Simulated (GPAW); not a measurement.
Planning a run of GPAW 26.7.0 on Te2W (bilayer of trigonal-prismatic sheets, stacked parallel). The input:

```python
import json
import numpy as np
from gpaw.mpi import world
from gpaw.response.g0w0 import G0W0

gw = G0W0('full.gpw',
    filename='gw',
    kpts=[0, 6],
    bands=(24, 28),
    ecut=24,
    nbands=59,
    truncation='2D',
    integrate_gamma='sphere',
    q0_correction=True,
    frequencies={'type': 'nonlinear', 'domega0': 0.15, 'omega2': 15.0},
    eta=0.1,
    nblocksmax=True)
gw.calculate()
res = {mode: {k: v for k, v in r.items() if k != 'sigma_eskwn'}
       for mode, r in gw.all_results.items()}

if world.rank == 0:
    with open('result.json', 'w') as f:
        json.dump(res, f, default=lambda x: x.tolist())
```

```sh
mpirun -n 8 gpaw python run.py
```

The stored states that it reads are on a 9×9×1 mesh. The cell holds 6 atoms: 2 W and 4 Te. Cell: a = 3.466 Å, b = 3.466 Å, c = 21.500 Å, α = 90.0°, β = 90.0°, γ = 120.0°. It derives from Te2W. Vacuum lies along c.

Question: Estimate wall time and host memory on 8 MPI ranks of Arm Neoverse V1, shared host.

It took 4 min; on shared hardware allow 2 min to 8 min. Peak host memory was 4.1 GiB.

The screening grows as filled bands × empty bands × pairs of k points, times the square of the screening basis for the matrix.

[Paths, hosts, dates, memory and timing lines, banners, echoed tables and standing remarks are left out of the program output.]

[Logs are printed without paths, hosts, clocks, repeated set-up lines and the standing remarks that a program may print on its own settings, such as how far it seeks lower states.]

[Runs of the session that timed out or met a known fault of the program may be left out.]

[Hosts, paths, dates, database ids (printed as entryN), source tags and the programs' standing remarks are cut or masked in the printed files.]
